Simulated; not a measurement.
## Simulated STM of Hf(0001)-c(4x2)-Cu, hcp site

What would an STM show on Hf(0001)-c(4x2)-Cu, hcp site at several biases?

Calculated with an electronic-structure code; plane-wave DFT, LDA, built-in PAW, in the first sound run; inputs show where later runs differ.

**1. The starting structure**

The cell holds 17 atoms: 16 Hf and 1 Cu. Its edges and angles: a = 6.400 Å, b = 5.543 Å, c = 27.121 Å, α = 90.0°, β = 90.0°, γ = 90.0°. Vacuum lies along c.

**2. Relaxing the slab**

The structure is relaxed first, because levels and dipoles at a surface follow the positions of the outer atoms.

Contents of input.yaml:

```yaml
crystal:
  lattice:
    - [6.4, 0.0, 0.0]
    - [0.0, 5.5425625842, 0.0]
    - [0.0, 0.0, 27.1211606158]
  atoms:
    - { symbol: Hf, position: [0.0, 0.33333333, 0.3134084164] }
    - { symbol: Hf, position: [0.25, 0.83333333, 0.3134084164] }
    - { symbol: Hf, position: [0.5, 0.33333333, 0.3134084164] }
    - { symbol: Hf, position: [0.75, 0.83333333, 0.3134084164] }
    - { symbol: Hf, position: [0.0, 0.0, 0.4067377557] }
    - { symbol: Hf, position: [0.25, 0.5, 0.4067377557] }
    - { symbol: Hf, position: [0.5, 0.0, 0.4067377557] }
    - { symbol: Hf, position: [0.75, 0.5, 0.4067377557] }
    - { symbol: Hf, position: [0.0, 0.33333333, 0.5000670949] }
    - { symbol: Hf, position: [0.25, 0.83333333, 0.5000670949] }
    - { symbol: Hf, position: [0.5, 0.33333333, 0.5000670949] }
    - { symbol: Hf, position: [0.75, 0.83333333, 0.5000670949] }
    - { symbol: Hf, position: [0.0, 0.0, 0.5933964342] }
    - { symbol: Hf, position: [0.25, 0.5, 0.5933964342] }
    - { symbol: Hf, position: [0.5, 0.0, 0.5933964342] }
    - { symbol: Hf, position: [0.75, 0.5, 0.5933964342] }
    - { symbol: Cu, position: [0.5, 0.3333333333, 0.6865915836] }
kpoints:
  mp_grid: { grid: [5, 5, 1] }
hamiltonian:
  xc: lda
scf:
  occupations: { method: fermi_dirac, width: 0.1 }
  convergence: { dr2_threshold: 1.0e-08 }
efield:
  axis: 3
  dipole_correction: true
  ramp_position: 0.97
  ramp_width: 0.06
relax:
  f_tol: 0.015
  max_steps: 90
  constraints: [{ sites: [0, 1, 2, 3, 4, 5, 6, 7] }]
output:
  write_potential: true
  write_density: true
  volumetric_format: npy
```

Command:

```bash
$ dft run input.yaml --threads 4 --pin off --max-ram 6144MiB --backend cpu --events-out ev --progress --plain --runs-dir out
```

Numbers of over 12 decimals in the logs are rounded to 6 here.

The program printed:

```text
Engine: dft, aarch64-unknown-linux-gnu
Pseudopotentials: kind: paw
Pseudopotential: Hf, paw, valence charge 26, recommended cutoff 420 eV (normal), Hf.paw
Pseudopotential: Cu, paw, valence charge 19, recommended cutoff 420 eV (normal), Cu.paw
Functional definition: SPW92
  exchange = slater_x
  correlation = pw_c
Crystal: 17 atoms, lattice volume = 962.053 Å³
Basis set: ecut = 420 eV, 18797 PW (Γ)
Bands: 261, of which v1, the nominal top of the filled ones, is band 218 counted from 1 (217 counted from 0)
Symmetry: 2 space group operations
Space group: Pm (ITA 6), of the structure as read, at distance tolerance 9.9e-5 Å
k-points: 9 of 25 (time reversal used)
Non-local potential: Hf, projectors of the file, l = 0: 3, l = 1: 2, l = 2: 2, l = 3: 3
Non-local potential: Cu, projectors of the file, l = 0: 3, l = 1: 2, l = 2: 3, l = 3: 1
PAW form: soft (Blöchl's): semilocal exchange-correlation on the pseudo side does not see the compensation charge
PAW frozen core: Hf, regenerated for the run's functional, and the local potential with it (the file was generated under x = pbe(κ = 0.804, μ = 0.219515), c = pbe(β = 0.066725))
PAW frozen core: Cu, regenerated for the run's functional, and the local potential with it (the file was generated under x = pbe(κ = 0.804, μ = 0.219515), c = pbe(β = 0.066725))
PAW one-centre angular grid: Hf, 590 points (default); XC on 64 Gauss nodes
PAW one-centre angular grid: Cu, 590 points (default); XC on 64 Gauss nodes
Initial density: superposition of atomic densities (neutral atoms: chi_scale 0, normalization atom), corrected by the library's trained network
Initial wavefunctions: pseudopotential atomic-orbital guess
Functional: x = slater, c = lda
SCF iter   1: F=—  HF=-254174.913865 eV  |F-HF|=—  |Δ(HF+E_count)|=         —  Δρ=8.13e-3  dr2=1.34e1  ethr=1.77e-3  p=0.081 e·Å  D=1.52e-2 V/Å  ΔV_dip=-0.41 eV  dr2_dipole=1.47e0  V_vac-E_F(+/−)=4.45/4.87 eV  ⟨swp⟩=5.6  Hψ=7616  notcnv=0  defer=20
efield: sawtooth ramp at fractional position 0.9700 (set: `efield.ramp_position`, or a place that a band, a saddle search or an elastic batch's reference lends), width 0.0600; the density the first Hamiltonian is built on has a dipole p = 0.081 e·Å; the dipole correction subtracts the counter field D = 1.52e-2 V/Å, which shifts the + side's vacuum level by -0.41 eV against the − side's; the planar-averaged density in the ramp window peaks in size at 4.8e-5 e/Å³
preconditioner: auto → LDOS  [metal: Δε(μ)=0.019 eV  Ē_g=16.590 eV  σ=0.100 eV  W_gap=0.05  n_scr=228 (ndim 8)  ℏωp=23.8 eV  f_vac=0.556  D(μ)=24.07/eV (n_scr^D=148)  β→1.0]
SCF iter   2: F=—  HF=-254174.622124 eV  |F-HF|=—  |Δ(HF+E_count)|=   2.92e-1  Δρ=3.64e-3  dr2=5.73e-1  ethr=1.77e-3  p=0.036 e·Å  D=6.82e-3 V/Å  ΔV_dip=-0.19 eV  dr2_dipole=8.95e-2  V_vac-E_F(+/−)=4.32/4.50 eV  ⟨swp⟩=2.4  Hψ=2941  notcnv=0  defer=43
SCF iter   3: F=—  HF=-254174.608412 eV  |F-HF|=—  |Δ(HF+E_count)|=   1.37e-2  Δρ=4.49e-3  dr2=2.09e-1  ethr=1.32e-4  p=0.076 e·Å  D=1.42e-2 V/Å  ΔV_dip=-0.39 eV  dr2_dipole=1.13e-3  V_vac-E_F(+/−)=4.21/4.59 eV  ⟨swp⟩=2.0  Hψ=4612  notcnv=0  defer=43
SCF iter   4: F=—  HF=-254174.573092 eV  |F-HF|=—  |Δ(HF+E_count)|=   3.53e-2  Δρ=5.90e-4  dr2=1.19e-2  ethr=4.81e-5  p=0.061 e·Å  D=1.15e-2 V/Å  ΔV_dip=-0.31 eV  dr2_dipole=2.66e-4  V_vac-E_F(+/−)=4.26/4.57 eV  ⟨swp⟩=2.1  Hψ=4616  notcnv=0  defer=43
SCF iter   5: F=—  HF=-254174.572942 eV  |F-HF|=—  |Δ(HF+E_count)|=   1.50e-4  Δρ=5.60e-4  dr2=2.45e-3  ethr=2.73e-6  p=0.061 e·Å  D=1.15e-2 V/Å  ΔV_dip=-0.31 eV  dr2_dipole=2.41e-4  V_vac-E_F(+/−)=4.24/4.55 eV  ⟨swp⟩=3.0  Hψ=4541  notcnv=0  defer=43
SCF iter   6: F=—  HF=-254174.572733 eV  |F-HF|=—  |Δ(HF+E_count)|=   2.09e-4  Δρ=1.23e-4  dr2=2.67e-4  ethr=5.63e-7  p=0.060 e·Å  D=1.13e-2 V/Å  ΔV_dip=-0.31 eV  dr2_dipole=7.11e-5  V_vac-E_F(+/−)=4.24/4.55 eV  ⟨swp⟩=2.2  Hψ=4360  notcnv=0  defer=43
SCF iter   7: F=—  HF=-254174.572767 eV  |F-HF|=—  |Δ(HF+E_count)|=   3.38e-5  Δρ=4.86e-5  dr2=2.84e-5  ethr=6.13e-8  p=0.060 e·Å  D=1.12e-2 V/Å  ΔV_dip=-0.30 eV  dr2_dipole=1.68e-6  V_vac-E_F(+/−)=4.24/4.55 eV  ⟨swp⟩=2.0  Hψ=3670  notcnv=0  defer=43
SCF iter   8: F=—  HF=-254174.572891 eV  |F-HF|=—  |Δ(HF+E_count)|=   1.24e-4  Δρ=1.05e-5  dr2=1.26e-6  ethr=6.52e-9  p=0.059 e·Å  D=1.11e-2 V/Å  ΔV_dip=-0.30 eV  dr2_dipole=1.03e-8  V_vac-E_F(+/−)=4.24/4.54 eV  ⟨swp⟩=2.0  Hψ=4258  notcnv=0  defer=43
SCF iter   9: F=—  HF=-254174.572892 eV  |F-HF|=—  |Δ(HF+E_count)|=   9.62e-7  Δρ=5.06e-6  dr2=8.40e-7  ethr=2.90e-10  p=0.059 e·Å  D=1.11e-2 V/Å  ΔV_dip=-0.30 eV  dr2_dipole=7.89e-8  V_vac-E_F(+/−)=4.24/4.54 eV  ⟨swp⟩=2.4  Hψ=4314  notcnv=0  defer=43
SCF iter  10: F=—  HF=-254174.572892 eV  |F-HF|=—  |Δ(HF+E_count)|=   1.93e-8  Δρ=1.77e-6  dr2=8.12e-8  ethr=1.93e-10  p=0.059 e·Å  D=1.11e-2 V/Å  ΔV_dip=-0.30 eV  dr2_dipole=2.05e-8  V_vac-E_F(+/−)=4.24/4.54 eV  ⟨swp⟩=2.0  Hψ=4280  notcnv=0  defer=43
SCF iter  11: F=—  HF=-254174.572892 eV  |F-HF|=—  |Δ(HF+E_count)|=   5.64e-8  Δρ=7.89e-7  dr2=1.16e-8  ethr=2.30e-12  p=0.059 e·Å  D=1.11e-2 V/Å  ΔV_dip=-0.30 eV  dr2_dipole=9.46e-10  V_vac-E_F(+/−)=4.24/4.54 eV  ⟨swp⟩=12.3  Hψ=22244  notcnv=0
SCF iter  12: F=-254174.572892 eV  HF=-254174.572892 eV  |F-HF|=6.40e-10  |Δ(HF+E_count)|=   7.68e-9  Δρ=3.78e-7  dr2=3.10e-9  ethr=2.30e-12  p=0.059 e·Å  D=1.10e-2 V/Å  ΔV_dip=-0.30 eV  dr2_dipole=1.34e-10  V_vac-E_F(+/−)=4.24/4.54 eV  ⟨swp⟩=10.0  Hψ=17799  notcnv=0
SCF 1 converged in 12 iterations: F = -254174.572892 eV  dr2 = 3.10e-9
  greatest PAW one-centre occupation: 1.000 electrons in one spin orbital (limit 2), on the Cu atom at site 16 (counted from 0), in its partial waves of l = 0
relax step   1: F+E_penalty+E_count = -254174.57289195 eV  Δ(F+E_penalty+E_count) = +0.000e0 eV  max|allowed force component| = 2.128e0 eV/Å  Δτ_max = 0.0000 Å  (12 SCF iters, accepted)
Initial density: handed on by an earlier stage of this run
Initial wavefunctions: those handed on with the density
iter 1 solved again at ethr=4.35e-4 eV; its pass at ethr=3.10e-3 eV (dr2=1.89e0 eV) is discarded
SCF iter   1: F=—  HF=-254175.348113 eV  |F-HF|=—  |Δ(HF+E_count)|=         —  Δρ=9.17e-3  dr2=2.17e0  ethr=4.35e-4  p=0.059 e·Å  D=1.10e-2 V/Å  ΔV_dip=-0.30 eV  dr2_dipole=9.23e-2  V_vac-E_F(+/−)=4.24/4.54 eV  ⟨swp⟩=1.0  Hψ=6773  notcnv=0  defer=40
[...]
efield: sawtooth ramp at fractional position 0.9700 (set: `efield.ramp_position`, or a place that a band, a saddle search or an elastic batch's reference lends), width 0.0600; the density the first Hamiltonian is built on has a dipole p = 0.028 e·Å; the dipole correction subtracts the counter field D = 5.34e-3 V/Å, which shifts the + side's vacuum level by -0.14 eV against the − side's; the planar-averaged density in the ramp window peaks in size at 1.6e-6 e/Å³
preconditioner: auto → LDOS  [metal: Δε(μ)=0.018 eV  Ē_g=16.537 eV  σ=0.100 eV  W_gap=0.04  n_scr=228 (ndim 8)  ℏωp=23.8 eV  f_vac=0.573  D(μ)=22.93/eV (n_scr^D=138)  β→1.0]
SCF iter   2: F=—  HF=-254176.035533 eV  |F-HF|=—  |Δ(HF+E_count)|=   3.78e-4  Δρ=1.94e-4  dr2=4.92e-4  ethr=5.05e-7  p=0.030 e·Å  D=5.57e-3 V/Å  ΔV_dip=-0.15 eV  dr2_dipole=1.49e-5  V_vac-E_F(+/−)=4.41/4.56 eV  ⟨swp⟩=2.0  Hψ=4672  notcnv=0  defer=66
SCF iter   3: F=—  HF=-254176.035484 eV  |F-HF|=—  |Δ(HF+E_count)|=   4.88e-5  Δρ=1.51e-4  dr2=1.62e-4  ethr=1.13e-7  p=0.029 e·Å  D=5.48e-3 V/Å  ΔV_dip=-0.15 eV  dr2_dipole=2.22e-6  V_vac-E_F(+/−)=4.42/4.56 eV  ⟨swp⟩=2.0  Hψ=4256  notcnv=0  defer=66
SCF iter   4: F=—  HF=-254176.035454 eV  |F-HF|=—  |Δ(HF+E_count)|=   2.99e-5  Δρ=4.17e-5  dr2=1.48e-5  ethr=3.73e-8  p=0.029 e·Å  D=5.51e-3 V/Å  ΔV_dip=-0.15 eV  dr2_dipole=3.45e-8  V_vac-E_F(+/−)=4.42/4.56 eV  ⟨swp⟩=2.0  Hψ=4249  notcnv=0  defer=66
SCF iter   5: F=—  HF=-254176.035590 eV  |F-HF|=—  |Δ(HF+E_count)|=   1.35e-4  Δρ=9.83e-6  dr2=1.07e-6  ethr=3.39e-9  p=0.029 e·Å  D=5.52e-3 V/Å  ΔV_dip=-0.15 eV  dr2_dipole=1.54e-8  V_vac-E_F(+/−)=4.42/4.56 eV  ⟨swp⟩=2.0  Hψ=4343  notcnv=0  defer=66
SCF iter   6: F=—  HF=-254176.035590 eV  |F-HF|=—  |Δ(HF+E_count)|=   5.20e-7  Δρ=3.48e-6  dr2=1.74e-7  ethr=2.46e-10  p=0.029 e·Å  D=5.52e-3 V/Å  ΔV_dip=-0.15 eV  dr2_dipole=5.00e-9  V_vac-E_F(+/−)=4.42/4.56 eV  ⟨swp⟩=3.0  Hψ=3829  notcnv=0  defer=66
SCF iter   7: F=—  HF=-254176.035590 eV  |F-HF|=—  |Δ(HF+E_count)|=   1.07e-7  Δρ=1.34e-6  dr2=2.74e-8  ethr=4.00e-11  p=0.029 e·Å  D=5.53e-3 V/Å  ΔV_dip=-0.15 eV  dr2_dipole=6.15e-10  V_vac-E_F(+/−)=4.41/4.56 eV  ⟨swp⟩=2.0  Hψ=3419  notcnv=0  defer=66
SCF iter   8: F=-254176.035590 eV  HF=-254176.035590 eV  |F-HF|=5.53e-10  |Δ(HF+E_count)|=   6.93e-9  Δρ=4.52e-7  dr2=3.59e-9  ethr=1.00e-12  p=0.029 e·Å  D=5.53e-3 V/Å  ΔV_dip=-0.15 eV  dr2_dipole=1.19e-10  V_vac-E_F(+/−)=4.41/4.56 eV  ⟨swp⟩=20.2  Hψ=33202  notcnv=0
SCF 8 converged in 8 iterations: F = -254176.035590 eV  dr2 = 3.59e-9
  Residual-converged pass: ⟨swp⟩=7.3  Hψ=4325  notcnv=0  max |occ|·‖R‖ = 7.5e-9 eV (tolerance 1.0e-8 eV)  dr2=3.59e-9  dr2_onsite=9.79e-10  max |Δocc| = 9.7e-14
relax step   8: F+E_penalty+E_count = -254176.03559041 eV  Δ(F+E_penalty+E_count) = -2.157e-4 eV  max|allowed force component| = 1.425e-2 eV/Å  Δτ_max = 0.0116 Å  (8 SCF iters, accepted)
NSCF: frozen V_eff on 9 k-points
the band table was solved once a step of the walk had ended and its energy, with any forces and stress, was formed, with the checks that follow a solve (7440 applications of the Hamiltonian). They found nothing against the state; the energy, forces and stress were not computed again (output.eigenvalues in the input reference)
WARN: The output density's exchange-correlation potential varies sharply where the density is thin. Do not read a vacuum level from v_tot or v_xc, or from such a field of the output density. On a cell that repeats whose density bears no net charge and no dipole along the vacuum's axis use v_es (v_loc + v_h of the components); under efield.dipole_correction with no amplitude use v_es + v_field, which holds any externa [...]
SCF converged after 8 iterations
Free energy (F): -254176.035590 eV
Harris-Foulkes:  -254176.035590 eV  (|F-HF|=5.53e-10)
Internal energy: -254175.292349 eV  (E = F + TS)
E sigma→0 (E₀):  -254175.663970 eV
Entropy (-TS):   -0.743242 eV (-43.720 meV/atom)
Fermi energy:    4.784846 eV
Dipole field:    D = 0.005535 V/Å  (p = 0.029429 e·Å, saw-weighted, corrected)
Work function:   Φ+ = 4.4148 eV   Φ− = 4.5650 eV
Levels:          The Fermi level and band energies are counted from a zero that moves with the ramp; work functions are not
--- Per-component energies (eV) ---
  E_band       = -6292.735971
  E_kinetic    = 7094.458602
  E_local      = -944072.305483  (includes V_loc(G=0)·N_el)
  E_nonlocal   = -19330.517048
  E_hartree    = 466107.490575
  E_xc         = -4840.295119
  E_vxc        = -4367.064478  (∫ρ·V_xc dr)
  E_paw        = -108568.482640  (= ΣΔE_a)
  E_vpaw       = 22165.079750  (= ΣTr[D̂ρ^β])
  E_aug_tail   = 0.000175  (compensation charges beyond the density's cutoff)
  E_efield     = 0.000081  (sawtooth field / dipole correction)
  E_vefield    = 2.639012  (∫n·V_field dr)
  E_ewald      = 349394.592967
  E_core_change = 39.765542  (= ΣΔE_core)
  E_smearing   = -0.743242  (= −TS)
  E_closure    = -0.000000  (closes the sum)
  Σ components = -254176.035590   (vs F -254176.035590, Δ=0.00e0)
--- Forces (eV/Å), atoms counted from 1 ---
  atom   1  Hf     0.00000000     0.00480213     1.05473328
  atom   2  Hf     0.01691150    -0.01092636     1.05747497
  atom   3  Hf     0.00000000    -0.01104532     1.05767203
  atom   4  Hf    -0.01691150    -0.01092636     1.05747497
  atom   5  Hf    -0.00000000     0.02706784    -1.10275759
  atom   6  Hf    -0.04069868     0.01962306    -1.07654792
  atom   7  Hf    -0.00000000    -0.03531200    -0.96527605
  atom   8  Hf     0.04069868     0.01962306    -1.07654792
  atom   9  Hf    -0.00000000     0.00434319    -0.00240125
  atom  10  Hf    -0.00628974    -0.00361800    -0.00632056
  atom  11  Hf    -0.00000000     0.00048077     0.01308937
  atom  12  Hf     0.00628974    -0.00361800    -0.00632056
  atom  13  Hf    -0.00000000     0.01424725    -0.01113080
  atom  14  Hf    -0.00002885    -0.00379913     0.00510889
  atom  15  Hf    -0.00000000    -0.00825447     0.00490557
  atom  16  Hf     0.00002885    -0.00379913     0.00510889
  atom  17  Cu    -0.00000000     0.00111907    -0.00719981
  max |Σ_I F_I| component: 1.07e-3 eV/Å
--- Band table (eV; the first three rows and the last of 9) ---
  k-point 0: bands = [... 214 lower, 4.3983, 4.7477, 4.8918, 5.0463, 5.0604, 5.0931, 5.1671, 5.2451, ... 39 higher]
  k-point 1: bands = [... 214 lower, 4.8027, 4.8384, 4.8645, 4.9938, 5.0896, 5.2037, 5.2677, 5.2768, ... 39 higher]
  k-point 2: bands = [... 214 lower, 4.6640, 4.7628, 4.8833, 4.8906, 4.9847, 5.1900, 5.2075, 5.3384, ... 39 higher]
  k-point 8: bands = [... 214 lower, 4.1754, 4.2934, 4.4402, 4.5487, 4.6042, 4.6601, 4.7573, 5.0894, ... 39 higher]
--- Relaxed structure (8 steps of the walk, 8 accepted, 0 SCFs on fresh bases) ---
  F+E_penalty+E_count = -254176.03559041 eV   max|allowed force component| = 1.425e-2 eV/Å
  atoms:
    - { symbol: Hf, position: [0.0, 0.333333, 0.3134084164] }
    - { symbol: Hf, position: [0.250000, 0.833333, 0.3134084164] }
    - { symbol: Hf, position: [0.500000, 0.333333, 0.3134084164] }
    - { symbol: Hf, position: [0.75, 0.833333, 0.3134084164] }
    - { symbol: Hf, position: [0.0, 0.0, 0.4067377557] }
    - { symbol: Hf, position: [0.250000, 0.500000, 0.4067377557] }
    - { symbol: Hf, position: [0.500000, 0.0, 0.4067377557] }
    - { symbol: Hf, position: [0.75, 0.500000, 0.4067377557] }
    - { symbol: Hf, position: [-4.545082908067299e-19, 0.325095, 0.499101] }
    - { symbol: Hf, position: [0.244059, 0.835829, 0.498820] }
    - { symbol: Hf, position: [0.500000, 0.338298, 0.498142] }
    - { symbol: Hf, position: [0.755941, 0.835829, 0.498820] }
    - { symbol: Hf, position: [-3.3120737804068697e-18, -0.00054684, 0.586357] }
    - { symbol: Hf, position: [0.250178, 0.502053, 0.583993] }
    - { symbol: Hf, position: [0.500000, -8.333323664787358e-5, 0.583641] }
    - { symbol: Hf, position: [0.749822, 0.502053, 0.583993] }
    - { symbol: Cu, position: [0.500000, 0.330432, 0.651169] }
```

The job ended after 19 min (4 threads of Arm Neoverse V1, shared host; peak memory 5 GiB; 75 min of CPU time).

The steps of the relaxation:

```csv
step,energy less that of the first step (eV),largest force component (eV/Å)
1,0.0000,2.1284
2,-0.5993,1.9930
3,-0.9790,1.5943
4,-1.2342,0.8601
5,-1.4076,0.5022
6,-1.4579,0.1054
7,-1.4625,0.0271
8,-1.4627,0.0142
```

Forces are held to the 2 operations that the run works with; a distortion that breaks them can't arise in this run.

The atoms that moved most (Å):

```csv
atom,dx,dy,dz,length
Cu17,0.000,-0.016,-0.961,0.961
Hf15,0.000,0.000,-0.265,0.265
Hf14,0.001,0.011,-0.255,0.255
Hf16,-0.001,0.011,-0.255,0.255
Hf13,0.000,-0.003,-0.191,0.191
Hf11,0.000,0.028,-0.052,0.059
Hf10,-0.038,0.014,-0.034,0.053
Hf12,0.038,0.014,-0.034,0.053
```

The relaxed structure:

```cif
data_structure
_symmetry_space_group_name_H-M 'P 1'
_symmetry_Int_Tables_number 1
_cell_length_a 6.4000
_cell_length_b 5.5426
_cell_length_c 27.1212
_cell_angle_alpha 90.000
_cell_angle_beta 90.000
_cell_angle_gamma 90.000
_cell_volume 962.05
loop_
_atom_site_label
_atom_site_type_symbol
_atom_site_fract_x
_atom_site_fract_y
_atom_site_fract_z
_atom_site_occupancy
Hf1 Hf 0.00000 0.33333 0.31341 1
Hf2 Hf 0.25000 0.83333 0.31341 1
Hf3 Hf 0.50000 0.33333 0.31341 1
Hf4 Hf 0.75000 0.83333 0.31341 1
Hf5 Hf 0.00000 0.00000 0.40674 1
Hf6 Hf 0.25000 0.50000 0.40674 1
Hf7 Hf 0.50000 0.00000 0.40674 1
Hf8 Hf 0.75000 0.50000 0.40674 1
Hf9 Hf 0.00000 0.32510 0.49910 1
Hf10 Hf 0.24406 0.83583 0.49882 1
Hf11 Hf 0.50000 0.33830 0.49814 1
Hf12 Hf 0.75594 0.83583 0.49882 1
Hf13 Hf 0.00000 0.99945 0.58636 1
Hf14 Hf 0.25018 0.50205 0.58399 1
Hf15 Hf 0.50000 0.99992 0.58364 1
Hf16 Hf 0.74982 0.50205 0.58399 1
Cu17 Cu 0.50000 0.33043 0.65117 1
```

This step gave:

* energy at zero smearing: -254175.6640 eV
* work function, upper face: 4.415 eV
* work function, lower face: 4.565 eV
* dipole along the normal: 0.02943 e·Å
* step between the vacuum levels: -0.1501 eV

The relaxation took 8 steps and lowered the energy by 1.5 eV; the largest force on the free atoms ends at 0.014 eV/Å.

The work function of the upper face is 4.41 eV.

(Part 1 of 3 ends here.)

[Logs are printed without paths, hosts, clocks, repeated set-up lines and the standing remarks that a program may print on its own settings, such as how far it seeks lower states.]

[Hosts, paths, dates, database ids (printed as entryN), source tags and the programs' standing remarks are cut or masked in the printed files.]
